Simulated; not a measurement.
## Quasiparticle gap of Ga2S3 (alpha (ferroelectric) quintuple layer)

How far does one-shot GW move the HSE06 gap of Ga2S3 (alpha (ferroelectric) quintuple layer)?

Method: HSE06, then G0W0 on it, plane waves, PAW, in the unnamed code.

**1. The structure**

The cell holds 5 atoms: 3 S and 2 Ga. Cell: a = 3.646 Å, b = 3.646 Å, c = 35.100 Å, α = 90.0°, β = 90.0°, γ = 120.0°. Vacuum lies along c.

As a file:

```cif
data_structure
_symmetry_space_group_name_H-M 'P 1'
_symmetry_Int_Tables_number 1
_cell_length_a 3.6458
_cell_length_b 3.6458
_cell_length_c 35.1000
_cell_angle_alpha 90.000
_cell_angle_beta 90.000
_cell_angle_gamma 120.000
_cell_volume 404.04
loop_
_atom_site_label
_atom_site_type_symbol
_atom_site_fract_x
_atom_site_fract_y
_atom_site_fract_z
_atom_site_occupancy
S1 S 0.00000 0.00000 0.58478 1
Ga2 Ga 0.33333 0.66667 0.55482 1
S3 S 0.33333 0.66667 0.49167 1
Ga4 Ga 0.66667 0.33333 0.44761 1
S5 S 0.00000 0.00000 0.41522 1
```

The structure was relaxed with PBE. The runs that relaxed it are not among those shown. The Coulomb interaction is cut off across the vacuum.

The logs state that the PAW files were generated under PBE.

**2. HSE06 levels on the mesh and at listed points**

HSE06 mixes in a quarter of exact exchange at short range.

This step: DFT, HSE06, plane waves, PAW; PAW set soft_1.

File input.yaml:

```yaml
crystal:
  lattice:
    - [3.6458057, 0.0, 0.0]
    - [-1.82290285, 3.1573603534, 0.0]
    - [0.0, 0.0, 35.1]
  atoms:
    - { symbol: S, position: [0.0, 0.0, 0.5847783428] }
    - { symbol: Ga, position: [0.3333333333, 0.6666666667, 0.5548184617] }
    - { symbol: S, position: [0.3333333333, 0.6666666667, 0.4916661319] }
    - { symbol: Ga, position: [0.6666666667, 0.3333333333, 0.4476090537] }
    - { symbol: S, position: [0.0, 0.0, 0.4152216572] }
  periodic: [true, true, false]
kpoints:
  mp_grid: { grid: [6, 6, 1] }
  band_path:
    path:
      - [0.0, 0.0, 0.0]
      - [0.5, 0.0, 0.0]
      - [0.3333333333, 0.3333333333, 0.0]
      - [0.15, 0.0, 0.0]
    npoints: 1
hamiltonian:
  xc: hse06
  pseudopotentials: { kind: paw, paw: { folder: soft_1 } }
scf:
  occupations: { method: fixed }
  n_extra_bands: 5
  convergence: { dr2_threshold: 1.0e-10 }
output:
  eigenvalues: true
```

Command:

```bash
$ dft run input.yaml --threads 4 --pin off --max-ram 17510MiB --backend cpu --events-out ev --progress --plain --runs-dir out
```

Numbers of over 12 decimals in the logs are rounded to 6 here.

Log:

```text
scf.n_extra_bands = 5 over 22 filled bands (N_el = 44.0): the run solves 27 bands
Engine: dft, aarch64-unknown-linux-gnu
Pseudopotentials: kind: paw
Pseudopotential: S, paw, valence charge 6, recommended cutoff 420 eV (normal), soft_1/S.paw
Pseudopotential: Ga, paw, valence charge 13, recommended cutoff 420 eV (normal), soft_1/Ga.paw
Functional definition: HSE06
  parameter a = 0.25
  parameter omega = 0.11/bohr
  exchange = pbe_x - a*pbe_x_sr(omega) + a*exact_x_sr(omega)
  correlation = pbe_c
davidson cushion auto → on  (no smearing: the cushion is to keep the highest requested band from converging to the state above it; pin scf.eigensolver.cushion to override)
Crystal: 5 atoms, lattice volume = 404.040 Å³
Basis set: ecut = 420 eV, 7797 PW (Γ)
Bands: 27, of which v1, the nominal top of the filled ones, is band 22 counted from 1 (21 counted from 0)
Symmetry: 6 space group operations
Space group: P3m1 (ITA 156), of the structure as read, at distance tolerance 7.4e-5 Å
k-points: 7 of 36 (time reversal used)
Non-local potential: S, projectors of the file, l = 0: 2, l = 1: 2, l = 2: 1
Non-local potential: Ga, projectors of the file, l = 0: 2, l = 1: 2, l = 2: 3, l = 3: 1
PAW form: soft (Blöchl's): semilocal exchange-correlation on the pseudo side does not see the compensation charge
PAW frozen core: S, regenerated for the run's functional, and the local potential with it (the file was generated under x = pbe(κ = 0.804, μ = 0.219515), c = pbe(β = 0.066725))
PAW frozen core: Ga, regenerated for the run's functional, and the local potential with it (the file was generated under x = pbe(κ = 0.804, μ = 0.219515), c = pbe(β = 0.066725))
PAW one-centre angular grid: S, 110 points (default); XC on 64 Gauss nodes
PAW one-centre angular grid: Ga, 590 points (default); XC on 64 Gauss nodes
Initial density: superposition of atomic densities (neutral atoms: chi_scale 0, normalization atom)
Initial wavefunctions: pseudopotential atomic-orbital guess
Functional: x = pbe(κ = 0.804, μ = 0.219515), c = pbe(β = 0.066725), warm-up for x = pbe(κ = 0.804, μ = 0.219515) + 0.25 (exact − pbe) at short range (hse, ω = 0.207870 Å⁻¹), c = pbe(β = 0.066725); HSE06 as pw.x's `hse` composes it (authors' and Libxc's form: `xc: wpbeh`)
iter 1 solved again at ethr=8.17e-3 eV; its pass at ethr=1.00e-1 eV (dr2=3.59e0 eV) is discarded
SCF iter   1: F=—  HF=-10276.023846 eV  |F-HF|=—  |Δ(HF+E_count)|=         —  Δρ=2.51e-2  dr2=3.45e0  ethr=8.17e-3  ⟨swp⟩=4.6  Hψ=1064  notcnv=0
preconditioner: auto → none  [insulator: Δε(μ)=2.475 eV  Ē_g=13.300 eV  n_scr=20 (ndim 8)  ℏωp=12.3 eV  f_vac=0.721]
SCF iter   2: F=—  HF=-10276.625187 eV  |F-HF|=—  |Δ(HF+E_count)|=   6.01e-1  Δρ=2.32e-2  dr2=5.61e1  ethr=7.83e-3  ⟨swp⟩=6.9  Hψ=582  notcnv=0  defer=7  recentre
SCF iter   3: F=—  HF=-10276.016286 eV  |F-HF|=—  |Δ(HF+E_count)|=   6.09e-1  Δρ=1.94e-2  dr2=5.23e0  ethr=7.83e-3  ⟨swp⟩=5.9  Hψ=547  notcnv=0  defer=2
SCF iter   4: F=—  HF=-10275.537480 eV  |F-HF|=—  |Δ(HF+E_count)|=   4.79e-1  Δρ=1.51e-2  dr2=2.17e0  ethr=7.83e-3  ⟨swp⟩=2.4  Hψ=424  notcnv=0
iter 5 solved again at ethr=2.63e-4 eV; its pass at ethr=4.93e-3 eV (dr2=1.16e-1 eV) is discarded
SCF iter   5: F=—  HF=-10275.237742 eV  |F-HF|=—  |Δ(HF+E_count)|=   3.00e-1  Δρ=7.24e-3  dr2=1.16e-1  ethr=2.63e-4  ⟨swp⟩=4.0  Hψ=902  notcnv=0  defer=2
SCF iter   6: F=—  HF=-10275.321097 eV  |F-HF|=—  |Δ(HF+E_count)|=   8.34e-2  Δρ=3.17e-3  dr2=7.58e-1  ethr=2.63e-4  ⟨swp⟩=5.9  Hψ=580  notcnv=0  defer=1  recentre
SCF iter   7: F=—  HF=-10275.261405 eV  |F-HF|=—  |Δ(HF+E_count)|=   5.97e-2  Δρ=2.39e-3  dr2=2.11e-1  ethr=2.63e-4  ⟨swp⟩=3.0  Hψ=439  notcnv=0  defer=1
SCF iter   8: F=—  HF=-10275.265095 eV  |F-HF|=—  |Δ(HF+E_count)|=   3.69e-3  Δρ=1.54e-3  dr2=2.28e-1  ethr=2.63e-4  ⟨swp⟩=2.1  Hψ=421  notcnv=0
[...]
SCF 1 stopped early in 12 iterations: F = -10275.240811 eV  dr2 = 1.49e-5
  greatest PAW one-centre occupation: 0.996 electrons in one spin orbital (limit 2), on the Ga atom at site 3 (counted from 0), in its partial waves of l = 2
Initial density: handed on by an earlier stage of this run
Initial wavefunctions: those handed on with the density
Functional: x = pbe(κ = 0.804, μ = 0.219515) + 0.25 (exact − pbe) at short range (hse, ω = 0.207870 Å⁻¹), c = pbe(β = 0.066725); HSE06 as pw.x's `hse` composes it (authors' and Libxc's form: `xc: wpbeh`)
Exchange kernel: α = 0.2500, screened, ω = 0.2079 Å⁻¹, Wigner–Seitz truncation, v(0) = 1046.3943 eV·Å³, q-mesh 6×6×1, nearest image of the exchange supercell L = 21.87 Å, pair-density grid 15×15×144, without the augmentation charges, whose exchange is taken in its separable form by FFT convolution over the k-point mesh (sized by the pseudopotential files, 24×24×240 at the most), smooth part of the exact exchange by density-matrix convolution
Frozen-core exchange: fock
[...]
preconditioner: auto → none  [insulator: Δε(μ)=2.658 eV  Ē_g=16.195 eV  n_scr=20 (ndim 8)  ℏωp=12.3 eV  f_vac=0.727]
[...]
SCF 2 stopped early in 6 iterations: F = -10277.979107 eV  dr2 = 7.56e-6
hybrid outer 1: dexx = +2.335e-2 eV, tail = 9.18e-5 eV
Exchange kernel: α = 0.2500, screened, ω = 0.2079 Å⁻¹, Wigner–Seitz truncation, v(0) = 1046.3943 eV·Å³, q-mesh 6×6×1, nearest image of the exchange supercell L = 21.87 Å, pair-density grid 15×15×144, without the augmentation charges, whose exchange is taken in its separable form by FFT convolution over the k-point mesh (sized by the pseudopotential files, 24×24×240 at the most), smooth part of the exact exchange by density-matrix convolution
Frozen-core exchange: fock
SCF iter   1: F=—  HF=-10277.978491 eV  |F-HF|=—  |Δ(HF+E_count)|=         —  Δρ=2.14e-5  dr2=3.23e-6  ethr=1.04e-6  ⟨swp⟩=4.0  Hψ=462  notcnv=0
preconditioner: auto → none  [insulator: Δε(μ)=2.599 eV  Ē_g=16.065 eV  n_scr=20 (ndim 8)  ℏωp=12.3 eV  f_vac=0.728]
SCF iter   2: F=—  HF=-10277.978492 eV  |F-HF|=—  |Δ(HF+E_count)|=   1.17e-6  Δρ=9.96e-6  dr2=7.33e-7  ethr=5.61e-9  ⟨swp⟩=5.6  Hψ=786  notcnv=0
SCF iter   3: F=—  HF=-10277.978495 eV  |F-HF|=—  |Δ(HF+E_count)|=   2.87e-6  Δρ=7.22e-6  dr2=3.69e-7  ethr=8.76e-10  ⟨swp⟩=5.7  Hψ=715  notcnv=0  defer=2
SCF iter   4: F=—  HF=-10277.978495 eV  |F-HF|=—  |Δ(HF+E_count)|=   7.24e-8  Δρ=3.51e-6  dr2=5.15e-8  ethr=8.04e-10  ⟨swp⟩=3.3  Hψ=544  notcnv=0
SCF iter   5: F=—  HF=-10277.978495 eV  |F-HF|=—  |Δ(HF+E_count)|=   1.88e-8  Δρ=1.31e-6  dr2=1.61e-8  ethr=8.10e-11  ⟨swp⟩=4.0  Hψ=526  notcnv=0
SCF iter   6: F=—  HF=-10277.978495 eV  |F-HF|=—  |Δ(HF+E_count)|=   6.73e-8  Δρ=9.39e-7  dr2=8.31e-9  ethr=1.88e-11  ⟨swp⟩=6.1  Hψ=708  notcnv=0  defer=6
iter 7 solved again at ethr=1.00e-12 eV; its pass at ethr=1.81e-11 eV (dr2=2.22e-10 eV) is discarded
SCF iter   7: F=—  HF=-10277.978495 eV  |F-HF|=—  |Δ(HF+E_count)|=   2.17e-9  Δρ=2.33e-7  dr2=7.12e-10  ethr=1.00e-12  ⟨swp⟩=4.1  Hψ=1006  notcnv=0
SCF iter   8: F=—  HF=-10277.978495 eV  |F-HF|=—  |Δ(HF+E_count)|=   3.39e-9  Δρ=3.49e-7  dr2=6.98e-10  ethr=1.00e-12  ⟨swp⟩=9.1  Hψ=707  notcnv=0
SCF iter   9: F=-10277.978495 eV  HF=-10277.978495 eV  |F-HF|=2.00e-11  |Δ(HF+E_count)|=  2.44e-10  Δρ=5.27e-8  dr2=4.66e-11  ethr=1.00e-12  ⟨swp⟩=3.1  Hψ=512  notcnv=0
SCF 3 converged in 9 iterations: F = -10277.978495 eV  dr2 = 4.66e-11
hybrid outer 2: dexx = +2.836e-6 eV, tail = 6.34e-8 eV, Δε = 2.73e-3 eV (about 8.11e-5 eV left of the loop's levels)
the search or the solves at the SCF's close seem to have found levels that the self-consistency loop had missed (the run counts 1). By its estimate they hold under 1e-12 electrons; where the run keeps them, the occupations were computed again with them
NSCF: frozen V_eff on 4 k-points
hybrid SCF converged: 2 outer / 15 inner (+12 warm-up), last move |dexx| = 2.84e-6 eV, tail = 6.34e-8 eV
Stability not checked: this state was not tested for a lower state beside it, because the functional holds exact exchange (a hybrid, or Hartree-Fock), whose exchange loop this test does not read (fock_operator; see scf.lower_state_search)
Free energy (F): -10277.978494 eV
Frozen-core exchange: fock
Harris-Foulkes:  -10277.978494 eV  (|F-HF|=2.00e-11)
Internal energy: -10277.978494 eV  (E = F + TS)
E sigma→0 (E₀):  -10277.978494 eV
Fermi energy:    -6.760296 eV
--- Per-component energies (eV) ---
  E_band       = -775.536457
  E_kinetic    = 534.764597
  E_local      = -98898.426606  (includes V_loc(G=0)·N_el)
  E_nonlocal   = -77.268195
  E_hartree    = 49489.456827
  E_xc         = -314.359113
  E_vxc        = -286.493204  (∫ρ·V_xc dr)
  E_exx        = -130.101749  (= α·E_x^exact, valence–valence)
  E_paw        = -5768.783754  (= ΣΔE_a)
  E_vpaw       = -766.822672  (= ΣTr[D̂ρ^β])
  E_aug_tail   = -0.000427  (compensation charges beyond the density's cutoff)
  E_ewald      = 44886.795469
  E_core_change = -0.055544  (= ΣΔE_core)
  E_smearing   = -0.000000  (= −TS)
  E_closure    = -0.000000  (closes the sum)
  Σ components = -10277.978494   (vs F -10277.978494, Δ=0.00e0)
--- Band table (eV; the first three rows and the last of 7) ---
  k-point 0: bands = [... 18 lower, -7.0930, -7.0930, -6.9837, -6.9837, -4.1607, -2.7507, -1.3284, -1.0407, ... 1 higher]
  k-point 1: bands = [... 18 lower, -7.9687, -7.8582, -7.5270, -6.7603, -3.2019, -2.2862, -1.4620, -0.6475, ... 1 higher]
  k-point 2: bands = [... 18 lower, -8.8118, -8.6538, -7.6321, -6.9219, -3.6935, -3.0587, -2.0086, -0.2874, ... 1 higher]
  k-point 6: bands = [... 18 lower, -9.6389, -9.3729, -8.7004, -7.1480, -3.2565, -2.3958, -0.9253, 0.0272, ... 1 higher]
  the weakly bound empty levels are not read free of the cell's end (exact_exchange)
```

It took 1.8 min on 4 threads of Arm Neoverse V2, shared host; peak memory 5.6 GiB.

Reading the cycles: dr2 is the Hartree energy of the density residual (eV), the measure of convergence; HF is the Harris–Foulkes estimate of the energy, which meets the free energy F at convergence.

Numbers from this step:

- gap: 2.599 eV
- valence top at: k = (0.150, 0.000, 0.000)
- conduction bottom at: Γ
- least direct gap: 2.823 eV
- cell height: 35.1 Å
- thickness between outer atoms: 5.951 Å
- ionisation potential (top face): 5.957 eV
- electron affinity (top face): 3.358 eV
- exact-exchange fraction: 0.25

Over mesh and listed points the gap is 2.599 eV, from k = (0.150, 0.000, 0.000) to k = Γ. The least direct gap found is 2.823 eV, at k = Γ. The program's warnings for this run: metallic iterate.

(Continued in part 2 of 2.)

[Paths, hosts, dates, memory and timing lines, banners, echoed tables and standing remarks are left out of the program output.]

[Logs are printed without paths, hosts, clocks, repeated set-up lines and the standing remarks that a program may print on its own settings, such as how far it seeks lower states.]

[Runs of the session that timed out or met a known fault of the program may be left out.]

[Cells called generated may have been cut or substituted from an entry of the Crystallography Open Database or the Materials Project.]

[Hosts, paths, dates, database ids (printed as entryN), source tags and the programs' standing remarks are cut or masked in the printed files.]
